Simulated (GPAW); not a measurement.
# Calculated records

```json
{"subject": "How the form of the self-energy moves the gap of ZrS2 (1T monolayer)", "lattice_ang": [[3.5958, -0.0, 0.0], [-1.7979, 3.114, 0.0], [0.0, 0.0, 14.3]], "atoms": [["Zr", 0.0, 0.0, 0.5], ["S", 0.3333, 0.6667, 0.6007], ["S", 0.6667, 0.3333, 0.3993]], "method": "DFT, LDA, plane waves, PAW (and 3 further levels or steps)", "program": "GPAW 26.7.0", "settings_of_one_run": "cutoff 450 eV, GPAW PAW setups 1.2.1 data release, 9×9×1 k-mesh, nbands 270", "cost": "4 runs, 12 min in all on 4 MPI ranks of Arm Neoverse V1, shared host (the runs of this entry)", "notes": "The structure was relaxed with LDA. Limits: no spin-orbit coupling. Bands and cutoff are finite, so the gap is not at the basis limit. The miss can reach some tenths of an eV and take either sign; the mesh is an error of its own.", "results": {"one_shot_hse06": "2.112 eV", "g0w0_extrapolated_in_the_cutoff": "2.603 eV", "one_shot_hartree_fock": "7.609 eV", "known_limits": "not at the basis limit; no spin-orbit coupling"}}
```

[Paths, hosts, dates, memory and timing lines, banners, echoed tables and standing remarks are left out of the program output.]

[Logs are printed without paths, hosts, clocks, repeated set-up lines and the standing remarks that a program may print on its own settings, such as how far it seeks lower states.]

[Runs of the session that timed out or met a known fault of the program may be left out.]

[Hosts, paths, dates, database ids (printed as entryN), source tags and the programs' standing remarks are cut or masked in the printed files.]
